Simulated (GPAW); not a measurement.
B on a P site (antisite) in BP (monolayer) has these B sites:
A. atom 5: 1 B at 1.73 Å and 2 P at 1.88 Å (distorted trigonal planar; 1.7 Å from the defect atom), then 2 B at 2.99 Å and 2 B at 3.22 Å
B. atom 2: 3 P at 1.88 Å (trigonal planar; 4.9 Å from the defect atom), then 3 B at 3.20 Å and 3 B at 3.32 Å

Their B K edges were computed (GPAW, PBE, excited-electron core hole (neutral cell), 14-atom cell with 8.5 Å between holes, 3×3×1 k points, dipole transitions, Gaussian full width 0.9 eV up to 4 eV, rising linearly to 3.5 eV at 25 eV) and are given in random order.

On one photon-energy scale, from the lowest onset; each scaled to a mean of 1 over its first 20 eV.

```tsv
E (eV)	spectrum 1	spectrum 2
-2.0	0.00	0.00
-1.5	0.00	0.00
-1.0	0.00	0.00
-0.5	0.01	0.05
0.0	0.15	0.23
0.5	0.91	0.38
1.0	1.58	0.68
1.5	0.92	1.05
2.0	0.60	0.91
2.5	0.38	0.72
3.0	0.74	1.03
3.5	1.66	1.70
4.0	2.34	1.89
4.5	1.92	1.53
5.0	1.45	1.17
5.5	1.30	1.13
6.0	0.99	0.92
6.5	1.22	0.98
7.0	1.38	1.07
7.5	1.35	1.05
8.0	1.10	0.92
8.5	0.84	0.78
9.0	0.83	0.76
9.5	0.93	0.85
10.0	0.95	0.98
10.5	0.90	1.10
11.0	0.87	1.25
11.5	0.87	1.37
12.0	0.88	1.40
12.5	0.93	1.37
13.0	1.01	1.31
13.5	1.06	1.20
14.0	1.02	1.05
14.5	0.95	0.89
15.0	0.85	0.77
15.5	0.78	0.71
16.0	0.77	0.73
16.5	0.81	0.80
17.0	0.86	0.87
17.5	0.89	0.91
18.0	0.85	0.90
18.5	0.77	0.84
19.0	0.66	0.77
19.5	0.57	0.70
20.0	0.52	0.66
20.5	0.51	0.65
21.0	0.53	0.65
21.5	0.57	0.66
22.0	0.63	0.67
```

Which spectrum belongs to which site?

Spectrum 1 is B (onset at +0.62 eV, maxima 0.3 eV (1.58), 3.5 eV (2.35) and 6.6 eV (1.39) above its own zero). Spectrum 2 is A (onset at +0.00 eV, maxima 1.6 eV (1.05), 4.0 eV (1.89), 7.1 eV (1.07) and 11.9 eV (1.40) above its own zero).

Measured cost of the runs behind these results (GPAW, PBE, B4P3, 14 atoms, cutoff 400 eV), all on 4 MPI ranks of Arm Neoverse V1, shared host:

| run | k-mesh | spectrum's k-mesh | empty bands | core hole | runs | wall time |
| --- | --- | --- | --- | --- | --- | --- |
| SCF | 3×3×1 | – | – | – | 1 | 28 s |
| core-level spectrum | 2×2×1 | 3×3×1 | 182 | XCH | 2 | 2 min each |

[Banner, clock and machine lines of the logs are left out without a mark of their own.]

[Logs are printed without paths, hosts, clocks, repeated set-up lines and the standing remarks that a program may print on its own settings, such as how far it seeks lower states.]

[Hosts, paths, dates, database ids (printed as entryN), source tags and the programs' standing remarks are cut or masked in the printed files.]

[Lists of maxima count a maximum above −3 eV only where it reaches 4 % of the highest in the window and stands out from its surroundings by 2 % of it (1.5 % where it reaches 55 %); shoulders and weaker maxima are passed over, and of the rest the first, up to two pre-edge ones and the few strongest are named.]
